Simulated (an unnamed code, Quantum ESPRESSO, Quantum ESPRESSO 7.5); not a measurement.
# Sr(111), 4 layers, one monolayer of Na on fcc sites: capacitance across a vacuum gap

How does the Fermi level of Sr(111), 4 layers, one monolayer of Na on fcc sites move as charge is added against a counter-electrode?

Method: plane-wave DFT, PBE, GBRV ultrasoft pseudopotentials (geometry by the unnamed code with PAW datasets; geometry under PBE), in Quantum ESPRESSO 7.5.

## Step 1: The starting structure

The cell holds 5 atoms: 4 Sr and 1 Na. Its edges and angles: a = 4.299 Å, b = 4.299 Å, c = 28.531 Å, α = 90.0°, β = 90.0°, γ = 60.0°. It derives from Sr. Vacuum lies along c.

## Step 2: Geometry from the unnamed code

A relaxation in the unnamed code fixes the structure of this slab for the runs on it.

The input, input.yaml:

```yaml
crystal:
  lattice:
    - [4.2992092296, 0.0, 0.0]
    - [2.1496046148, 3.723224409, 0.0]
    - [0.0, 0.0, 28.53086891]
  atoms:
    - { symbol: Sr, position: [0.0, 0.0, 0.2733880985] }
    - { symbol: Sr, position: [0.3333333333, 0.3333333333, 0.3964228945] }
    - { symbol: Sr, position: [0.6666666667, 0.6666666667, 0.5194576905] }
    - { symbol: Sr, position: [0.0, 0.0, 0.6424924866] }
    - { symbol: Na, position: [0.3333333333, 0.3333333333, 0.7343672068] }
kpoints:
  mp_grid: { grid: [6, 6, 1] }
hamiltonian:
  xc: pbe
scf:
  occupations: { method: fermi_dirac, width: 0.1 }
  convergence: { dr2_threshold: 1.0e-08 }
efield:
  axis: 3
  dipole_correction: true
  ramp_position: 0.97
  ramp_width: 0.04
relax:
  f_tol: 0.01
  constraints: [{ sites: [0, 1] }]
output:
  write_potential: true
  write_density: true
  volumetric_format: npy
```

Command:

```console
dft run input.yaml --threads 4 --pin off --max-ram 8192MiB --backend cpu --events-out ev --progress --plain --runs-dir out
```

Numbers of over 12 decimals in the logs are rounded to 6 here.

Output:

```text
Engine: dft, aarch64-unknown-linux-gnu
Pseudopotentials: kind: paw
Pseudopotential: Sr, paw, valence charge 10, recommended cutoff 420 eV (normal), Sr.paw
Pseudopotential: Na, paw, valence charge 9, recommended cutoff 420 eV (normal), Na.paw
Functional definition: PBE
  parameter kappa = 0.804
  parameter beta = 0.066725
  exchange = pbe_x(kappa = kappa, mu = beta*pi^2/3)
  correlation = pbe_c(beta = beta)
Crystal: 5 atoms, lattice volume = 456.691 Å³
Basis set: ecut = 420 eV, 8933 PW (Γ), exchange–correlation on 60×60×384 points (8 copies of the dense FFT grid, shifted against one another)
Bands: 30, of which v1, the nominal top of the filled ones, is band 25 counted from 1 (24 counted from 0)
Symmetry: 6 space group operations
Space group: P3m1 (ITA 156), of the structure as read, at distance tolerance 7.7e-5 Å
k-points: 7 of 36 (time reversal used)
Non-local potential: Sr, projectors of the file, l = 0: 3, l = 1: 2, l = 2: 2
Non-local potential: Na, projectors of the file, l = 0: 3, l = 1: 2, l = 2: 1
PAW form: soft (Blöchl's): semilocal exchange-correlation on the pseudo side does not see the compensation charge
PAW one-centre angular grid: Sr, 110 points (default); XC on 64 Gauss nodes
PAW one-centre angular grid: Na, 110 points (default); XC on 64 Gauss nodes
Initial density: superposition of atomic densities (neutral atoms: chi_scale 0, normalization atom), corrected by the library's trained network
Initial wavefunctions: pseudopotential atomic-orbital guess
Functional: x = pbe(κ = 0.804, μ = 0.219515), c = pbe(β = 0.066725)
SCF iter   1: F=—  HF=-15662.731827 eV  |F-HF|=—  |Δ(HF+E_count)|=         —  Δρ=2.32e-3  dr2=1.72e0  ethr=1.77e-3  p=-0.006 e·Å  D=-2.36e-3 V/Å  ΔV_dip=0.07 eV  dr2_dipole=7.86e-1  V_vac-E_F(+/−)=2.63/2.56 eV  ⟨swp⟩=14.3  Hψ=3043  notcnv=0
efield: sawtooth ramp at fractional position 0.9700 (set: `efield.ramp_position`, or a place that a band, a saddle search or an elastic batch's reference lends), width 0.0400; the density the first Hamiltonian is built on has a dipole p = -0.006 e·Å; the dipole correction subtracts the counter field D = -2.36e-3 V/Å, which shifts the + side's vacuum level by +0.07 eV against the − side's; the planar-averaged density in the ramp window peaks in size at 2.7e-5 e/Å³
automatic band count: the SCF goes on with 35 bands, as 30 were too few: the levels above may hold too much charge
preconditioner: auto → LDOS  [metal: Δε(μ)=0.034 eV  Ē_g=2.400 eV  σ=0.100 eV  W_gap=0.09  n_scr=58 (ndim 8)  ℏωp=5.2 eV  f_vac=0.385  D(μ)=6.92/eV (n_scr^D=14)  β→1.0]
SCF iter   2: F=—  HF=-15662.692029 eV  |F-HF|=—  |Δ(HF+E_count)|=   3.98e-2  Δρ=6.61e-4  dr2=6.66e-3  ethr=1.77e-3  p=-0.007 e·Å  D=-2.87e-3 V/Å  ΔV_dip=0.08 eV  dr2_dipole=3.14e-3  V_vac-E_F(+/−)=2.78/2.70 eV  ⟨swp⟩=1.7  Hψ=307  notcnv=0
SCF iter   3: F=—  HF=-15662.692702 eV  |F-HF|=—  |Δ(HF+E_count)|=   6.73e-4  Δρ=3.98e-4  dr2=3.67e-3  ethr=1.36e-5  p=-0.002 e·Å  D=-9.18e-4 V/Å  ΔV_dip=0.03 eV  dr2_dipole=8.20e-6  V_vac-E_F(+/−)=2.74/2.71 eV  ⟨swp⟩=2.6  Hψ=406  notcnv=0
SCF iter   4: F=—  HF=-15662.692540 eV  |F-HF|=—  |Δ(HF+E_count)|=   1.62e-4  Δρ=1.34e-4  dr2=1.82e-4  ethr=7.49e-6  p=-0.002 e·Å  D=-8.76e-4 V/Å  ΔV_dip=0.02 eV  dr2_dipole=1.99e-5  V_vac-E_F(+/−)=2.74/2.71 eV  ⟨swp⟩=2.3  Hψ=383  notcnv=0
SCF iter   5: F=—  HF=-15662.692528 eV  |F-HF|=—  |Δ(HF+E_count)|=   1.13e-5  Δρ=3.25e-5  dr2=9.85e-6  ethr=3.71e-7  p=-0.002 e·Å  D=-7.15e-4 V/Å  ΔV_dip=0.02 eV  dr2_dipole=2.89e-10  V_vac-E_F(+/−)=2.73/2.71 eV  ⟨swp⟩=2.0  Hψ=376  notcnv=0
SCF iter   6: F=—  HF=-15662.692300 eV  |F-HF|=—  |Δ(HF+E_count)|=   2.28e-4  Δρ=8.69e-6  dr2=1.87e-6  ethr=2.01e-8  p=-0.002 e·Å  D=-6.44e-4 V/Å  ΔV_dip=0.02 eV  dr2_dipole=1.92e-7  V_vac-E_F(+/−)=2.73/2.71 eV  ⟨swp⟩=2.0  Hψ=406  notcnv=0
SCF iter   7: F=—  HF=-15662.692300 eV  |F-HF|=—  |Δ(HF+E_count)|=   1.47e-7  Δρ=5.87e-6  dr2=1.73e-7  ethr=3.81e-9  p=-0.002 e·Å  D=-6.54e-4 V/Å  ΔV_dip=0.02 eV  dr2_dipole=2.94e-8  V_vac-E_F(+/−)=2.73/2.71 eV  ⟨swp⟩=2.3  Hψ=395  notcnv=0
SCF iter   8: F=—  HF=-15662.692300 eV  |F-HF|=—  |Δ(HF+E_count)|=   4.64e-8  Δρ=1.28e-6  dr2=1.54e-8  ethr=3.52e-10  p=-0.002 e·Å  D=-6.54e-4 V/Å  ΔV_dip=0.02 eV  dr2_dipole=2.54e-9  V_vac-E_F(+/−)=2.73/2.71 eV  ⟨swp⟩=2.1  Hψ=406  notcnv=0
SCF iter   9: F=-15662.692300 eV  HF=-15662.692300 eV  |F-HF|=2.91e-9  |Δ(HF+E_count)|=   2.30e-9  Δρ=5.24e-7  dr2=2.67e-9  ethr=2.04e-11  p=-0.002 e·Å  D=-6.56e-4 V/Å  ΔV_dip=0.02 eV  dr2_dipole=5.36e-10  V_vac-E_F(+/−)=2.73/2.71 eV  ⟨swp⟩=10.4  Hψ=1637  notcnv=0
SCF 1 converged in 9 iterations: F = -15662.692300 eV  dr2 = 2.67e-9
  greatest PAW one-centre occupation: 0.999 electrons in one spin orbital (limit 2), on the Na atom at site 4 (counted from 0), in its partial waves of l = 0
relax step   1: F+E_penalty+E_count = -15662.69230003 eV  Δ(F+E_penalty+E_count) = +0.000e0 eV  max|allowed force component| = 4.647e-1 eV/Å  Δτ_max = 0.0000 Å  (9 SCF iters, accepted)
Bands: 35, of which v1, the nominal top of the filled ones, is band 25 counted from 1 (24 counted from 0)
Initial density: handed on by an earlier stage of this run
Initial wavefunctions: those handed on with the density
iter 1 solved again at ethr=3.59e-4 eV; its pass at ethr=3.10e-3 eV (dr2=1.76e-1 eV) is discarded
SCF iter   1: F=—  HF=-15662.762242 eV  |F-HF|=—  |Δ(HF+E_count)|=         —  Δρ=7.66e-4  dr2=1.16e-1  ethr=3.59e-4  p=-0.002 e·Å  D=-6.55e-4 V/Å  ΔV_dip=0.02 eV  dr2_dipole=5.79e-2  V_vac-E_F(+/−)=2.72/2.70 eV  ⟨swp⟩=1.0  Hψ=991  notcnv=0
efield: sawtooth ramp at fractional position 0.9700 (set: `efield.ramp_position`, or a place that a band, a saddle search or an elastic batch's reference lends), width 0.0400; the density the first Hamiltonian is built on has a dipole p = -0.002 e·Å; the dipole correction subtracts the counter field D = -6.55e-4 V/Å, which shifts the + side's vacuum level by +0.02 eV against the − side's; the planar-averaged density in the ramp window peaks in size at 7.1e-6 e/Å³
preconditioner: auto → LDOS  [metal: Δε(μ)=0.045 eV  Ē_g=2.409 eV  σ=0.100 eV  W_gap=0.11  n_scr=58 (ndim 8)  ℏωp=5.2 eV  f_vac=0.381  D(μ)=6.89/eV (n_scr^D=14)  β→1.0]
SCF iter   2: F=—  HF=-15662.759085 eV  |F-HF|=—  |Δ(HF+E_count)|=   3.16e-3  Δρ=2.01e-4  dr2=5.87e-4  ethr=2.37e-4  p=0.001 e·Å  D=3.47e-4 V/Å  ΔV_dip=-0.01 eV  dr2_dipole=3.47e-4  V_vac-E_F(+/−)=2.70/2.71 eV  ⟨swp⟩=1.0  Hψ=245  notcnv=0
[...]
WARN: efield: at this solve's end the planar-averaged density reaches 1.19e-5 e/Å³ inside the ramp window [0.9350, 0.0450] (bound 1e-5 e/Å³), and -2.41e-6 e/Å³ on another of its planes; the window's nearer edge stands 5.38 Å from this solve's nearest atom along the axis. Its work functions, free energy, forces, stress, dipole, levels and responses can be off, and this figure does not tell by how much. A short vacuum, a low `basis.ecutwfc` or `basis.ecutrho_ratio` and negative occupations (`scf.occupations.method`) can put density there. See the manual's quickstart, § The vacuum guard
SCF 3 converged in 8 iterations: F = -15662.796212 eV  dr2 = 2.25e-9
relax step   3: F+E_penalty+E_count = -15662.79621152 eV  Δ(F+E_penalty+E_count) = -3.719e-2 eV  max|allowed force component| = 6.337e-2 eV/Å  Δτ_max = 0.1903 Å  (8 SCF iters, accepted)
[...]
relax step   4: F+E_penalty+E_count = -15662.79883153 eV  Δ(F+E_penalty+E_count) = -2.620e-3 eV  max|allowed force component| = 2.916e-2 eV/Å  Δτ_max = 0.1189 Å  (8 SCF iters, accepted)
SCF iter   1: F=—  HF=-15662.799730 eV  |F-HF|=—  |Δ(HF+E_count)|=         —  Δρ=2.31e-4  dr2=6.56e-3  ethr=5.61e-5  p=0.008 e·Å  D=3.12e-3 V/Å  ΔV_dip=-0.09 eV  dr2_dipole=7.77e-4  V_vac-E_F(+/−)=2.62/2.71 eV  ⟨swp⟩=3.0  Hψ=549  notcnv=0
efield: sawtooth ramp at fractional position 0.9700 (set: `efield.ramp_position`, or a place that a band, a saddle search or an elastic batch's reference lends), width 0.0400; the density the first Hamiltonian is built on has a dipole p = 0.008 e·Å; the dipole correction subtracts the counter field D = 3.12e-3 V/Å, which shifts the + side's vacuum level by -0.09 eV against the − side's; the planar-averaged density in the ramp window peaks in size at 1.6e-5 e/Å³
preconditioner: auto → LDOS  [metal: Δε(μ)=0.075 eV  Ē_g=2.396 eV  σ=0.100 eV  W_gap=0.19  n_scr=58 (ndim 8)  ℏωp=5.2 eV  f_vac=0.369  D(μ)=6.73/eV (n_scr^D=14)  β→1.0]
SCF iter   2: F=—  HF=-15662.799515 eV  |F-HF|=—  |Δ(HF+E_count)|=   2.15e-4  Δρ=6.15e-5  dr2=7.30e-4  ethr=1.34e-5  p=0.007 e·Å  D=2.90e-3 V/Å  ΔV_dip=-0.08 eV  dr2_dipole=4.13e-4  V_vac-E_F(+/−)=2.63/2.71 eV  ⟨swp⟩=1.0  Hψ=301  notcnv=0
SCF iter   3: F=—  HF=-15662.799524 eV  |F-HF|=—  |Δ(HF+E_count)|=   8.92e-6  Δρ=2.41e-5  dr2=1.65e-5  ethr=1.49e-6  p=0.008 e·Å  D=3.03e-3 V/Å  ΔV_dip=-0.09 eV  dr2_dipole=2.07e-6  V_vac-E_F(+/−)=2.62/2.71 eV  ⟨swp⟩=1.0  Hψ=245  notcnv=0
SCF iter   4: F=—  HF=-15662.799536 eV  |F-HF|=—  |Δ(HF+E_count)|=   1.23e-5  Δρ=1.45e-5  dr2=3.64e-6  ethr=3.37e-8  p=0.008 e·Å  D=3.07e-3 V/Å  ΔV_dip=-0.09 eV  dr2_dipole=8.38e-7  V_vac-E_F(+/−)=2.62/2.71 eV  ⟨swp⟩=2.6  Hψ=305  notcnv=0
SCF iter   5: F=—  HF=-15662.799286 eV  |F-HF|=—  |Δ(HF+E_count)|=   2.50e-4  Δρ=3.77e-6  dr2=2.69e-7  ethr=7.43e-9  p=0.008 e·Å  D=3.09e-3 V/Å  ΔV_dip=-0.09 eV  dr2_dipole=2.85e-8  V_vac-E_F(+/−)=2.62/2.71 eV  ⟨swp⟩=2.6  Hψ=364  notcnv=0
SCF iter   6: F=—  HF=-15662.799286 eV  |F-HF|=—  |Δ(HF+E_count)|=   1.34e-8  Δρ=1.50e-6  dr2=5.32e-8  ethr=5.49e-10  p=0.008 e·Å  D=3.10e-3 V/Å  ΔV_dip=-0.09 eV  dr2_dipole=7.50e-9  V_vac-E_F(+/−)=2.62/2.71 eV  ⟨swp⟩=2.7  Hψ=433  notcnv=0
SCF iter   7: F=-15662.799286 eV  HF=-15662.799286 eV  |F-HF|=4.25e-9  |Δ(HF+E_count)|=   1.57e-8  Δρ=2.66e-7  dr2=1.69e-9  ethr=2.04e-11  p=0.008 e·Å  D=3.10e-3 V/Å  ΔV_dip=-0.09 eV  dr2_dipole=8.14e-10  V_vac-E_F(+/−)=2.62/2.71 eV  ⟨swp⟩=8.0  Hψ=1641  notcnv=0
WARN: efield: at this solve's end the planar-averaged density reaches 1.58e-5 e/Å³ inside the ramp window [0.9350, 0.0450] (bound 1e-5 e/Å³); by the running means of the window's planes the mean density over a ramp is at most 1.54e-5 e/Å³, which is held to the bound (the quickstart, § The vacuum guard, A window that rings); the window's nearer edge stands 5.27 Å from this solve's nearest atom along the axis. Its work [...]
SCF 5 converged in 7 iterations: F = -15662.799286 eV  dr2 = 1.69e-9
relax step   5: F+E_penalty+E_count = -15662.79928630 eV  Δ(F+E_penalty+E_count) = -4.548e-4 eV  max|allowed force component| = 1.838e-3 eV/Å  Δτ_max = 0.0266 Å  (7 SCF iters, accepted)
NSCF: frozen V_eff on 7 k-points
the band table was solved once a step of the walk had ended and its energy, with any forces and stress, was formed, with the checks that follow a solve (1333 applications of the Hamiltonian). They found nothing against the state; the energy, forces and stress were not computed again (output.eigenvalues in the input reference)
WARN: The output density's exchange-correlation potential varies sharply where the density is thin. Do not read a vacuum level from v_tot or v_xc, or from such a field of the output density. On a cell that repeats whose density bears no net charge and no dipole along the vacuum's axis use v_es (v_loc + v_h of the components); under efield.dipole_correction with no amplitude use v_es + v_field, which holds any externa [...]
SCF converged after 7 iterations
Free energy (F): -15662.799286 eV
Harris-Foulkes:  -15662.799286 eV  (|F-HF|=4.25e-9)
Internal energy: -15662.581642 eV  (E = F + TS)
E sigma→0 (E₀):  -15662.690464 eV
Entropy (-TS):   -0.217644 eV (-43.529 meV/atom)
Fermi energy:    1.487227 eV
Dipole field:    D = 0.003073 V/Å  (p = 0.007756 e·Å, saw-weighted, corrected)
Work function:   Φ+ = 2.6230 eV   Φ− = 2.7109 eV
Levels:          The Fermi level and band energies are counted from a zero that moves with the ramp; work functions are not
Vacuum region:   at the solve's end the planar-averaged density reaches 1.58e-5 e/Å³ inside the ramp window [0.9350, 0.0450] (bound 1e-5 e/Å³); by the running means of the window's planes the mean density over a ramp is at most 1.54e-5 e/Å³, which is held to the bound (the quickstart, § The vacuum guard, A window that rings)
--- Per-component energies (eV) ---
  E_band       = -936.482030
  E_kinetic    = 1084.281360
  E_local      = -15797.395623  (includes V_loc(G=0)·N_el)
  E_nonlocal   = 926.372256
  E_hartree    = 6868.878646
  E_xc         = -721.990187
  E_vxc        = -684.568309  (∫ρ·V_xc dr)
  E_paw        = -11042.035316  (= ΣΔE_a)
  E_vpaw       = -202.840575  (= ΣTr[D̂ρ^β])
  E_aug_tail   = -0.000032  (compensation charges beyond the density's cutoff)
  E_efield     = 0.000012  (sawtooth field / dipole correction)
  E_vefield    = -0.089672  (∫n·V_field dr)
  E_ewald      = 3019.307243
  E_smearing   = -0.217644  (= −TS)
  E_closure    = 0.000000  (closes the sum)
  Σ components = -15662.799286   (vs F -15662.799286, Δ=0.00e0)
--- Forces (eV/Å), atoms counted from 1 ---
  atom   1  Sr     0.00000000     0.00000000     0.06983050
  atom   2  Sr    -0.00000000    -0.00000000    -0.07181790
  atom   3  Sr    -0.00000000    -0.00000000     0.00183804
  atom   4  Sr     0.00000000    -0.00000000    -0.00047218
  atom   5  Na     0.00000000    -0.00000000     0.00062402
  max |Σ_I F_I| component: 2.47e-6 eV/Å
--- Band table (eV; the first three rows and the last of 7) ---
  k-point 0: bands = [... 21 lower, -1.5834, -0.9688, -0.2344, 0.4551, 1.6738, 2.1074, 2.5094, 2.9617, ... 6 higher]
  k-point 1: bands = [... 21 lower, -1.2172, -0.6207, 0.0933, 0.7774, 1.7371, 2.1990, 2.5794, 2.9159, ... 6 higher]
  k-point 2: bands = [... 21 lower, -0.2561, 0.2578, 0.8564, 1.4457, 1.9028, 2.0738, 2.2221, 2.3016, ... 6 higher]
  k-point 6: bands = [... 21 lower, 1.3633, 1.4217, 1.5560, 1.5700, 1.7097, 1.9514, 2.0067, 2.0321, ... 6 higher]
--- Relaxed structure (5 steps of the walk, 5 accepted, 0 SCFs on fresh bases) ---
  F+E_penalty+E_count = -15662.79928630 eV   max|allowed force component| = 1.838e-3 eV/Å
  atoms:
    - { symbol: Sr, position: [-1.4802973661453342e-17, -1.4802973661453345e-17, 0.2733880985] }
    - { symbol: Sr, position: [0.333333, 0.333333, 0.396423] }
    - { symbol: Sr, position: [0.666667, 0.666667, 0.517944] }
    - { symbol: Sr, position: [-1.480297366145334e-17, -1.4802973661453348e-17, 0.640321] }
    - { symbol: Na, position: [0.333333, 0.333333, 0.750248] }
```

Run time: 11 s. Hardware: 4 threads of Arm Neoverse V2, shared host; peak memory 0.7 GiB; 39 s of CPU time.

Relaxation path:

| step | energy less that of the first step (eV) | largest force component (eV/Å) |
| --- | --- | --- |
| 1 | 0.0000 | 0.4647 |
| 2 | -0.0667 | 0.2633 |
| 3 | -0.1039 | 0.0634 |
| 4 | -0.1065 | 0.0292 |
| 5 | -0.1070 | 0.0018 |

The atoms that moved most (Å):

| atom | dx | dy | dz | length |
| --- | --- | --- | --- | --- |
| Na5 | 0.000 | 0.000 | 0.453 | 0.453 |
| Sr4 | 0.000 | 0.000 | -0.062 | 0.062 |
| Sr3 | 0.000 | 0.000 | -0.043 | 0.043 |

Final coordinates:

```cif
data_structure
_symmetry_space_group_name_H-M 'P 1'
_symmetry_Int_Tables_number 1
_cell_length_a 4.2992
_cell_length_b 4.2992
_cell_length_c 28.5309
_cell_angle_alpha 90.000
_cell_angle_beta 90.000
_cell_angle_gamma 60.000
_cell_volume 456.69
loop_
_atom_site_label
_atom_site_type_symbol
_atom_site_fract_x
_atom_site_fract_y
_atom_site_fract_z
_atom_site_occupancy
Sr1 Sr 0.00000 0.00000 0.27339 1
Sr2 Sr 0.33333 0.33333 0.39642 1
Sr3 Sr 0.66667 0.66667 0.51794 1
Sr4 Sr 0.00000 0.00000 0.64032 1
Na5 Na 0.33333 0.33333 0.75025 1
```

The relaxation lowers the energy by 21 meV an atom. Held were the atoms numbered 1 and 2; the forces quoted are those on the free ones.

Numbers from this step:

| Item | Value |
| --- | --- |
| free energy | -15662.7993 eV |
| energy at zero smearing | -15662.6905 eV |
| smearing term TS | 0.2176 eV |
| Fermi energy | 1.487 eV |
| symmetry operations | 6 |
| work function of the upper face | 2.623 eV |
| work function of the lower face | 2.711 eV |
| dipole along the normal | 0.007756 e·Å |

(Part 1 of 5 ends here.)

[Logs are printed without paths, hosts, clocks, repeated set-up lines and the standing remarks that a program may print on its own settings, such as how far it seeks lower states.]

[Hosts, paths, dates, database ids (printed as entryN), source tags and the programs' standing remarks are cut or masked in the printed files.]

[Maps of the electrostatic potential energy from the unnamed code leave out the sawtooth potential of an applied field or a dipole correction, so their vacuum need not be flat; planar profiles and work functions include it.]
